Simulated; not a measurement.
# Dielectric response of SrZrO3 (001), SrO faces films

Aim: the electronic and static ε of perovskite SrZrO3 (001), SrO faces from films of several thicknesses in a field.

Method: plane-wave DFT, PBE, built-in PAW, in the first sound run; inputs show where later runs differ.

## Step 1: The structure

The cell holds 12 atoms: 3 Sr, 7 O and 2 Zr. Its edges and angles: a = 4.100 Å, b = 4.100 Å, c = 26.200 Å, α = 90.0°, β = 90.0°, γ = 90.0°. It derives from SrZrO3 (perovskite SrZrO3). Vacuum lies along c.

Structure file:

```cif
data_structure
_symmetry_space_group_name_H-M 'P 1'
_symmetry_Int_Tables_number 1
_cell_length_a 4.1000
_cell_length_b 4.1000
_cell_length_c 26.2000
_cell_angle_alpha 90.000
_cell_angle_beta 90.000
_cell_angle_gamma 90.000
_cell_volume 440.42
loop_
_atom_site_label
_atom_site_type_symbol
_atom_site_fract_x
_atom_site_fract_y
_atom_site_fract_z
_atom_site_occupancy
Sr1 Sr 0.00000 0.00000 0.34351 1
O2 O 0.50000 0.50000 0.34351 1
Zr3 Zr 0.50000 0.50000 0.42176 1
O4 O 0.00000 0.50000 0.42176 1
O5 O 0.50000 0.00000 0.42176 1
Sr6 Sr 0.00000 0.00000 0.50000 1
O7 O 0.50000 0.50000 0.50000 1
Zr8 Zr 0.50000 0.50000 0.57824 1
O9 O 0.00000 0.50000 0.57824 1
O10 O 0.50000 0.00000 0.57824 1
Sr11 Sr 0.00000 0.00000 0.65649 1
O12 O 0.50000 0.50000 0.65649 1
```

## Step 2: Relaxation, 12 atoms, units 2

The structure is relaxed first, because levels and dipoles at a surface follow the positions of the outer atoms.

Input file input.yaml:

```yaml
crystal:
  lattice:
    - [4.1, 0.0, 0.0]
    - [0.0, 4.1, 0.0]
    - [0.0, 0.0, 26.2]
  atoms:
    - { symbol: Sr, position: [0.0, 0.0, 0.3435114504] }
    - { symbol: O, position: [0.5, 0.5, 0.3435114504] }
    - { symbol: Zr, position: [0.5, 0.5, 0.4217557252] }
    - { symbol: O, position: [0.0, 0.5, 0.4217557252] }
    - { symbol: O, position: [0.5, 0.0, 0.4217557252] }
    - { symbol: Sr, position: [0.0, 0.0, 0.5] }
    - { symbol: O, position: [0.5, 0.5, 0.5] }
    - { symbol: Zr, position: [0.5, 0.5, 0.5782442748] }
    - { symbol: O, position: [0.0, 0.5, 0.5782442748] }
    - { symbol: O, position: [0.5, 0.0, 0.5782442748] }
    - { symbol: Sr, position: [0.0, 0.0, 0.6564885496] }
    - { symbol: O, position: [0.5, 0.5, 0.6564885496] }
kpoints:
  mp_grid: { grid: [6, 6, 1] }
hamiltonian:
  xc: pbe
scf:
  occupations: { method: fixed }
  convergence: { dr2_threshold: 1.0e-09 }
efield:
  axis: 3
  dipole_correction: true
  ramp_position: 0.97
  ramp_width: 0.06
relax:
  f_tol: 0.003
  max_steps: 100
output:
  eigenvalues: true
  write_potential: true
  write_density: true
  volumetric_format: npy
```

On the command line:

```
> dft run input.yaml --threads 4 --pin off --max-ram 8192MiB --backend cpu --events-out ev --progress --plain --runs-dir out
```

Numbers of over 12 decimals in the logs are rounded to 6 here.

The program printed:

```text
Engine: dft, x86_64-unknown-linux-gnu
Pseudopotentials: kind: paw
Pseudopotential: Sr, paw, valence charge 10, recommended cutoff 420 eV (normal), Sr.paw
Pseudopotential: O, paw, valence charge 6, recommended cutoff 420 eV (normal), O.paw
Pseudopotential: Zr, paw, valence charge 12, recommended cutoff 420 eV (normal), Zr.paw
Functional definition: PBE
  parameter kappa = 0.804
  parameter beta = 0.066725
  exchange = pbe_x(kappa = kappa, mu = beta*pi^2/3)
  correlation = pbe_c(beta = beta)
Crystal: 12 atoms, lattice volume = 440.422 Å³
Basis set: ecut = 420 eV, 8591 PW (Γ), exchange–correlation on 60×60×360 points (8 copies of the dense FFT grid, shifted against one another)
Bands: 60, of which v1, the nominal top of the filled ones, is band 48 counted from 1 (47 counted from 0)
Symmetry: 8 space group operations
k-points: 10 of 36
Non-local potential: Sr, projectors of the file, l = 0: 3, l = 1: 2, l = 2: 2
Non-local potential: O, projectors of the file, l = 0: 2, l = 1: 2, l = 2: 1
Non-local potential: Zr, projectors of the file, l = 0: 3, l = 1: 2, l = 2: 2, l = 3: 2
PAW form: soft (Blöchl's): semilocal exchange-correlation on the pseudo side does not see the compensation charge
PAW one-centre angular grid: Sr, 110 points (default); XC on 64 Gauss nodes
PAW one-centre angular grid: O, 110 points (default); XC on 64 Gauss nodes
PAW one-centre angular grid: Zr, 590 points (default); XC on 64 Gauss nodes
Initial density: superposition of atomic densities (neutral atoms: chi_scale 0, normalization atom), corrected by the library's trained network
Initial wavefunctions: pseudopotential atomic-orbital guess
Functional: x = pbe(κ = 0.804, μ = 0.219515), c = pbe(β = 0.066725)
SCF iter   1: F=—  HF=-22990.783312 eV  |F-HF|=—  |Δ(HF+E_count)|=         —  Δρ=1.17e-3  dr2=1.01e-2  ethr=1.77e-3  p=0.000 e·Å  D=1.68e-13 V/Å  ΔV_dip=-0.00 eV  dr2_dipole=9.64e-11  V_vac-E_F(+/−)=3.55/3.55 eV  ⟨swp⟩=5.8  Hψ=2502  notcnv=0  defer=90
efield: sawtooth ramp at fractional position 0.9700 (set: `efield.ramp_position`, or a place that a band, a saddle search or an elastic batch's reference lends), width 0.0600; the density the first Hamiltonian is built on has a dipole p = 0.000 e·Å; the dipole correction subtracts the counter field D = 1.68e-13 V/Å, which shifts the + side's vacuum level by -0.00 eV against the − side's; the planar-averaged density in the ramp window peaks in size at 1.3e-5 e/Å³
preconditioner: auto → Resta (q_TF=auto, 2.117 Å⁻¹)  ε∞=2.4  [insulator: Δε(μ)=2.094 eV  Ē_g=12.719 eV  n_scr=68 (ndim 8)  ℏωp=15.2 eV  f_vac=0.568  ε∞_Penn≈2.4  vacuum switching on, ρ_ref=1.2e-2 e/Å³]
SCF iter   2: F=—  HF=-22990.788221 eV  |F-HF|=—  |Δ(HF+E_count)|=   4.91e-3  Δρ=7.96e-4  dr2=2.79e-3  ethr=1.06e-5  p=-0.000 e·Å  D=-1.39e-6 V/Å  ΔV_dip=0.00 eV  dr2_dipole=1.23e-10  V_vac-E_F(+/−)=3.44/3.44 eV  ⟨swp⟩=4.0  Hψ=1340  notcnv=0  defer=100
density mixer auto → msr1: gapped (density of states about μ 0.06 of a free-electron gas's, 68 screened modes)
SCF iter   3: F=—  HF=-22990.789306 eV  |F-HF|=—  |Δ(HF+E_count)|=   1.09e-3  Δρ=4.33e-4  dr2=1.08e-3  ethr=2.90e-6  p=0.000 e·Å  D=4.56e-8 V/Å  ΔV_dip=-0.00 eV  dr2_dipole=5.25e-11  V_vac-E_F(+/−)=3.37/3.37 eV  ⟨swp⟩=3.0  Hψ=875  notcnv=0  defer=100
SCF iter   4: F=—  HF=-22990.789496 eV  |F-HF|=—  |Δ(HF+E_count)|=   1.90e-4  Δρ=1.18e-4  dr2=7.45e-5  ethr=1.13e-6  p=-0.000 e·Å  D=-6.35e-7 V/Å  ΔV_dip=0.00 eV  dr2_dipole=9.67e-12  V_vac-E_F(+/−)=3.31/3.31 eV  ⟨swp⟩=3.0  Hψ=821  notcnv=0  defer=100
SCF iter   5: F=—  HF=-22990.789523 eV  |F-HF|=—  |Δ(HF+E_count)|=   2.66e-5  Δρ=7.40e-5  dr2=2.25e-5  ethr=7.76e-8  p=-0.000 e·Å  D=-8.93e-9 V/Å  ΔV_dip=0.00 eV  dr2_dipole=3.98e-13  V_vac-E_F(+/−)=3.29/3.29 eV  ⟨swp⟩=2.0  Hψ=821  notcnv=0  defer=100
SCF iter   6: F=—  HF=-22990.789523 eV  |F-HF|=—  |Δ(HF+E_count)|=   1.38e-7  Δρ=1.59e-5  dr2=1.27e-6  ethr=2.35e-8  p=0.000 e·Å  D=9.00e-8 V/Å  ΔV_dip=-0.00 eV  dr2_dipole=8.33e-14  V_vac-E_F(+/−)=3.29/3.29 eV  ⟨swp⟩=2.0  Hψ=780  notcnv=0  defer=98
SCF iter   7: F=—  HF=-22990.789853 eV  |F-HF|=—  |Δ(HF+E_count)|=   3.30e-4  Δρ=6.06e-6  dr2=1.77e-7  ethr=1.33e-9  p=-0.000 e·Å  D=-2.14e-8 V/Å  ΔV_dip=0.00 eV  dr2_dipole=1.42e-14  V_vac-E_F(+/−)=3.29/3.29 eV  ⟨swp⟩=2.0  Hψ=953  notcnv=0  defer=97
SCF iter   8: F=—  HF=-22990.789853 eV  |F-HF|=—  |Δ(HF+E_count)|=   3.92e-7  Δρ=1.66e-6  dr2=1.11e-8  ethr=1.85e-10  p=-0.000 e·Å  D=-5.61e-9 V/Å  ΔV_dip=0.00 eV  dr2_dipole=8.76e-14  V_vac-E_F(+/−)=3.29/3.29 eV  ⟨swp⟩=2.1  Hψ=797  notcnv=0  defer=97
SCF iter   9: F=—  HF=-22990.789853 eV  |F-HF|=—  |Δ(HF+E_count)|=   2.70e-8  Δρ=1.29e-6  dr2=6.62e-9  ethr=1.16e-11  p=-0.000 e·Å  D=-6.90e-8 V/Å  ΔV_dip=0.00 eV  dr2_dipole=7.18e-13  V_vac-E_F(+/−)=3.29/3.29 eV  ⟨swp⟩=2.0  Hψ=910  notcnv=0  defer=97
iter 10 did not close the SCF: its close was put off until two iterations running show no level that it waits for move by more than its bar (scf_convergence_deferred on its scf_iter line)
SCF iter  10: F=-22990.789853 eV  HF=-22990.789853 eV  |F-HF|=3.46e-10  |Δ(HF+E_count)|=   1.12e-9  Δρ=2.45e-7  dr2=2.28e-10  ethr=1.04e-12  p=0.000 e·Å  D=3.06e-8 V/Å  ΔV_dip=-0.00 eV  dr2_dipole=1.10e-13  V_vac-E_F(+/−)=3.29/3.29 eV  ⟨swp⟩=24.2  Hψ=5998  notcnv=0
iter 11 did not close the SCF: its close was put off until two iterations running show no level that it waits for move by more than its bar (scf_convergence_deferred on its scf_iter line)
SCF iter  11: F=-22990.789853 eV  HF=-22990.789853 eV  |F-HF|=6.18e-11  |Δ(HF+E_count)|=  3.49e-10  Δρ=9.85e-8  dr2=3.96e-11  ethr=1.00e-12  p=-0.000 e·Å  D=-3.00e-8 V/Å  ΔV_dip=0.00 eV  dr2_dipole=1.26e-13  V_vac-E_F(+/−)=3.29/3.29 eV  ⟨swp⟩=6.9  Hψ=3504  notcnv=0
SCF iter  12: F=-22990.789853 eV  HF=-22990.789853 eV  |F-HF|=1.09e-10  |Δ(HF+E_count)|=  2.55e-11  Δρ=1.11e-7  dr2=5.27e-11  ethr=1.00e-12  p=0.000 e·Å  D=4.76e-8 V/Å  ΔV_dip=-0.00 eV  dr2_dipole=3.31e-13  V_vac-E_F(+/−)=3.29/3.29 eV  ⟨swp⟩=7.0  Hψ=3246  notcnv=0
SCF 1 converged in 12 iterations: F = -22990.789853 eV  dr2 = 5.27e-11
  greatest PAW one-centre occupation: 0.995 electrons in one spin orbital (limit 2), on the Zr atom at site 7 (counted from 0), in its partial waves of l = 0
relax step   1: F+E_penalty+E_count = -22990.78985326 eV  Δ(F+E_penalty+E_count) = +0.000e0 eV  max|allowed force component| = 1.707e0 eV/Å  Δτ_max = 0.0000 Å  (12 SCF iters, accepted)
Initial density: handed on by an earlier stage of this run
Initial wavefunctions: those handed on with the density
[...]
SCF iter   1: F=—  HF=-22991.263742 eV  |F-HF|=—  |Δ(HF+E_count)|=         —  Δρ=9.34e-5  dr2=1.62e-4  ethr=9.52e-7  p=0.000 e·Å  D=1.69e-8 V/Å  ΔV_dip=-0.00 eV  dr2_dipole=7.31e-16  V_vac-E_F(+/−)=4.42/4.42 eV  ⟨swp⟩=2.2  Hψ=1008  notcnv=0  defer=93
efield: sawtooth ramp at fractional position 0.9700 (set: `efield.ramp_position`, or a place that a band, a saddle search or an elastic batch's reference lends), width 0.0600; the density the first Hamiltonian is built on has a dipole p = 0.000 e·Å; the dipole correction subtracts the counter field D = 1.69e-8 V/Å, which shifts the + side's vacuum level by -0.00 eV against the − side's; the planar-averaged density in the ramp window peaks in size at 5.4e-6 e/Å³
preconditioner: auto → Resta (q_TF=auto, 2.117 Å⁻¹)  ε∞=2.3  [insulator: Δε(μ)=3.158 eV  Ē_g=13.102 eV  n_scr=68 (ndim 8)  ℏωp=15.2 eV  f_vac=0.572  ε∞_Penn≈2.3  vacuum switching on, ρ_ref=1.2e-2 e/Å³]
SCF iter   2: F=—  HF=-22991.263697 eV  |F-HF|=—  |Δ(HF+E_count)|=   4.45e-5  Δρ=6.74e-5  dr2=1.85e-5  ethr=1.69e-7  p=0.000 e·Å  D=2.29e-8 V/Å  ΔV_dip=-0.00 eV  dr2_dipole=8.50e-14  V_vac-E_F(+/−)=4.42/4.42 eV  ⟨swp⟩=2.0  Hψ=900  notcnv=0  defer=62  κ⁻¹=1.0e0(r=1)
density mixer auto → broyden: gapped, where msr1 would fit the directions that read negative (density of states about μ 0.01 of a free-electron gas's, 68 screened modes)
SCF iter   3: F=—  HF=-22991.263693 eV  |F-HF|=—  |Δ(HF+E_count)|=   4.89e-6  Δρ=3.77e-5  dr2=6.73e-6  ethr=1.93e-8  p=-0.000 e·Å  D=-3.49e-8 V/Å  ΔV_dip=0.00 eV  dr2_dipole=6.27e-14  V_vac-E_F(+/−)=4.42/4.42 eV  ⟨swp⟩=2.0  Hψ=859  notcnv=0  defer=56  κ⁻¹=1.5e-1(r=2)
SCF iter   4: F=—  HF=-22991.264035 eV  |F-HF|=—  |Δ(HF+E_count)|=   3.43e-4  Δρ=1.12e-5  dr2=3.35e-7  ethr=7.01e-9  p=-0.000 e·Å  D=-2.96e-9 V/Å  ΔV_dip=0.00 eV  dr2_dipole=1.48e-14  V_vac-E_F(+/−)=4.42/4.42 eV  ⟨swp⟩=2.0  Hψ=771  notcnv=0  defer=54  κ⁻¹=5.7e-3(r=3)
SCF iter   5: F=—  HF=-22991.264035 eV  |F-HF|=—  |Δ(HF+E_count)|=   1.64e-8  Δρ=4.18e-6  dr2=4.61e-8  ethr=3.49e-10  p=-0.000 e·Å  D=-2.69e-8 V/Å  ΔV_dip=0.00 eV  dr2_dipole=2.27e-14  V_vac-E_F(+/−)=4.42/4.42 eV  ⟨swp⟩=2.0  Hψ=787  notcnv=0  defer=54  κ⁻¹=1.0e-3(r=4)
SCF iter   6: F=—  HF=-22991.264035 eV  |F-HF|=—  |Δ(HF+E_count)|=   1.07e-9  Δρ=1.70e-6  dr2=6.43e-9  ethr=4.80e-11  p=-0.000 e·Å  D=-4.50e-9 V/Å  ΔV_dip=0.00 eV  dr2_dipole=2.18e-15  V_vac-E_F(+/−)=4.42/4.42 eV  ⟨swp⟩=2.0  Hψ=868  notcnv=0  defer=54  κ⁻¹=6.2e-5(r=5)
iter 7 did not close the SCF: its close was put off until two iterations running show no level that it waits for move by more than its bar (scf_convergence_deferred on its scf_iter line)
SCF iter   7: F=-22991.264035 eV  HF=-22991.264035 eV  |F-HF|=1.42e-10  |Δ(HF+E_count)|=   2.08e-9  Δρ=3.43e-7  dr2=3.03e-10  ethr=1.04e-12  p=-0.000 e·Å  D=-1.26e-8 V/Å  ΔV_dip=0.00 eV  dr2_dipole=2.55e-15  V_vac-E_F(+/−)=4.42/4.42 eV  ⟨swp⟩=17.1  Hψ=4608  notcnv=0  κ⁻¹=3.7e-6(r=6)
iter 8 did not close the SCF: its close was put off until two iterations running show no level that it waits for move by more than its bar (scf_convergence_deferred on its scf_iter line)
SCF iter   8: F=-22991.264035 eV  HF=-22991.264035 eV  |F-HF|=2.91e-11  |Δ(HF+E_count)|=  2.26e-10  Δρ=1.53e-7  dr2=5.95e-11  ethr=1.00e-12  p=-0.000 e·Å  D=-1.91e-9 V/Å  ΔV_dip=0.00 eV  dr2_dipole=4.51e-16  V_vac-E_F(+/−)=4.42/4.42 eV  ⟨swp⟩=6.7  Hψ=3458  notcnv=0  κ⁻¹=1.2e-6(r=7)
SCF iter   9: F=-22991.264035 eV  HF=-22991.264035 eV  |F-HF|=6.18e-11  |Δ(HF+E_count)|=  1.16e-10  Δρ=4.56e-8  dr2=5.55e-12  ethr=1.00e-12  p=-0.000 e·Å  D=-4.25e-9 V/Å  ΔV_dip=0.00 eV  dr2_dipole=3.04e-18  V_vac-E_F(+/−)=4.42/4.42 eV  ⟨swp⟩=6.8  Hψ=3294  notcnv=0
SCF 7 converged in 9 iterations: F = -22991.264035 eV  dr2 = 5.55e-12
relax step   7: F+E_penalty+E_count = -22991.26403507 eV  Δ(F+E_penalty+E_count) = -6.680e-5 eV  max|allowed force component| = 2.200e-3 eV/Å  Δτ_max = 0.0012 Å  (9 SCF iters, accepted)
WARN: The output density's exchange-correlation potential varies sharply where the density is thin. Do not read a vacuum level from v_tot or v_xc, or from such a field of the output density. On a cell that repeats whose density bears no net charge and no dipole along the vacuum's axis use v_es (v_loc + v_h of the components); under efield.dipole_correction with no amplitude use v_es + v_field, which holds any externa [...]
SCF converged after 9 iterations
Stability not checked: this state was not tested for a lower state beside it, because the mixer in use, unlike msr1, does not test its closes by its own steps (another_mixer; see scf.mixing.algorithm and scf.lower_state_search)
Free energy (F): -22991.264035 eV
Harris-Foulkes:  -22991.264035 eV  (|F-HF|=6.18e-11)
Internal energy: -22991.264035 eV  (E = F + TS)
E sigma→0 (E₀):  -22991.264035 eV
Fermi energy:    0.957232 eV
Dipole field:    D = -0.000000 V/Å  (p = -0.000000 e·Å, saw-weighted, corrected)
Work function:   Φ+ = 4.4244 eV   Φ− = 4.4244 eV
Levels:          The Fermi level and band energies are counted from a zero that moves with the ramp; work functions are not
--- Per-component energies (eV) ---
  E_band       = -1173.387744
  E_kinetic    = 2637.704324
  E_local      = -90915.253863  (includes V_loc(G=0)·N_el)
  E_nonlocal   = 1090.726901
  E_hartree    = 44039.846513
  E_xc         = -1368.874830
  E_vxc        = -1538.671305  (∫ρ·V_xc dr)
  E_paw        = -15094.683257  (= ΣΔE_a)
  E_vpaw       = -527.604426  (= ΣTr[D̂ρ^β])
  E_aug_tail   = 0.017247  (compensation charges beyond the density's cutoff)
  E_efield     = 0.000000  (sawtooth field / dipole correction)
  E_vefield    = -0.000000  (∫n·V_field dr)
  E_ewald      = 36619.252930
  E_smearing   = -0.000000  (= −TS)
  E_closure    = -0.000000  (closes the sum)
  Σ components = -22991.264035   (vs F -22991.264035, Δ=0.00e0)
--- Forces (eV/Å), atoms counted from 1 ---
  atom   1  Sr     0.00000000     0.00000000     0.00174480
  atom   2  O      0.00000000    -0.00000000     0.00219983
  atom   3  Zr    -0.00000000    -0.00000000    -0.00084356
  atom   4  O      0.00000000    -0.00000000    -0.00011933
  atom   5  O     -0.00000000    -0.00000000    -0.00011933
  atom   6  Sr    -0.00000000    -0.00000000    -0.00000004
  atom   7  O      0.00000000    -0.00000000     0.00000032
  atom   8  Zr     0.00000000     0.00000000     0.00084351
  atom   9  O     -0.00000000     0.00000000     0.00011926
  atom  10  O      0.00000000     0.00000000     0.00011926
  atom  11  Sr    -0.00000000    -0.00000000    -0.00174466
  atom  12  O     -0.00000000     0.00000000    -0.00220007
  max |Σ_I F_I| component: 4.12e-9 eV/Å
--- Band table (eV; the first three rows and the last of 10) ---
  k-point 0: bands = [... 44 lower, 0.4341, 0.7053, 0.7053, 0.8669, 4.1167, 4.2365, 4.2490, 4.3795, ... 8 higher]
  k-point 1: bands = [... 44 lower, 0.4433, 0.4628, 0.6499, 0.9372, 4.3959, 4.4695, 4.8578, 4.9795, ... 8 higher]
  k-point 2: bands = [... 44 lower, 0.4820, 0.5588, 0.7751, 0.9299, 5.0632, 5.0935, 5.2957, 6.1053, ... 8 higher]
  k-point 9: bands = [... 44 lower, 0.5626, 0.8553, 0.8553, 0.8592, 6.4873, 6.4873, 6.5714, 6.5714, ... 8 higher]
--- Relaxed structure (7 steps of the walk, 7 accepted, 0 SCFs on fresh bases) ---
  F+E_penalty+E_count = -22991.26403507 eV   max|allowed force component| = 2.200e-3 eV/Å
  atoms:
    - { symbol: Sr, position: [6.97586770857448e-18, 0, 0.349130] }
    - { symbol: O, position: [0.5, 0.5, 0.339073] }
    - { symbol: Zr, position: [0.5, 0.5, 0.417906] }
    - { symbol: O, position: [-2.8584213604452993e-18, 0.5, 0.419453] }
    - { symbol: O, position: [0.5, 0, 0.419453] }
    - { symbol: Sr, position: [0, 0, 0.500000] }
    - { symbol: O, position: [0.5, 0.5, 0.500000] }
    - { symbol: Zr, position: [0.5, 0.5, 0.582094] }
    - { symbol: O, position: [2.8584220249952197e-18, 0.5, 0.580547] }
    - { symbol: O, position: [0.5, 0, 0.580547] }
    - { symbol: Sr, position: [-6.975868586676743e-18, 0, 0.650870] }
    - { symbol: O, position: [0.5, 0.5, 0.660927] }
```

It took 74 s on 4 threads of Intel Xeon Platinum 8259CL at 2.50GHz (Skylake/Cascade Lake), shared host; peak memory 1 GiB; 4.6 min of CPU time.

The steps of the relaxation:

```
step  energy less that of the first step (eV)  largest force component (eV/Å)
   1                                   0.0000                          1.7065
   2                                  -0.4294                          0.7725
   3                                  -0.4590                          0.4981
   4                                  -0.4715                          0.0715
   5                                  -0.4730                          0.0584
   6                                  -0.4741                          0.0285
   7                                  -0.4742                          0.0022
```

The run keeps the 8 symmetry operations that it works with, so distortions that break them were not tested.

The atoms that moved most (Å):

```
atom     dx     dy      dz  length
Sr11  0.000  0.000  -0.147   0.147
 Sr1  0.000  0.000   0.147   0.147
 O12  0.000  0.000   0.116   0.116
  O2  0.000  0.000  -0.116   0.116
 Zr8  0.000  0.000   0.101   0.101
 Zr3  0.000  0.000  -0.101   0.101
  O9  0.000  0.000   0.060   0.060
 O10  0.000  0.000   0.060   0.060
```

Numbers from this step:

| Property | Result |
| --- | --- |
| gap on the k-mesh | 3.159 eV |
| dipole along the normal | -6.50e-9 e·Å |
| ionisation energy, upper face | 4.424 eV |
| electron affinity, upper face | 1.265 eV |

(Part 1 of 5 ends here.)

[Logs are printed without paths, hosts, clocks, repeated set-up lines and the standing remarks that a program may print on its own settings, such as how far it seeks lower states.]

[Hosts, paths, dates, database ids (printed as entryN), source tags and the programs' standing remarks are cut or masked in the printed files.]

[Maps of the electrostatic potential energy from the program leave out the sawtooth potential of an applied field or a dipole correction, so their vacuum need not be flat; planar profiles and work functions include it.]
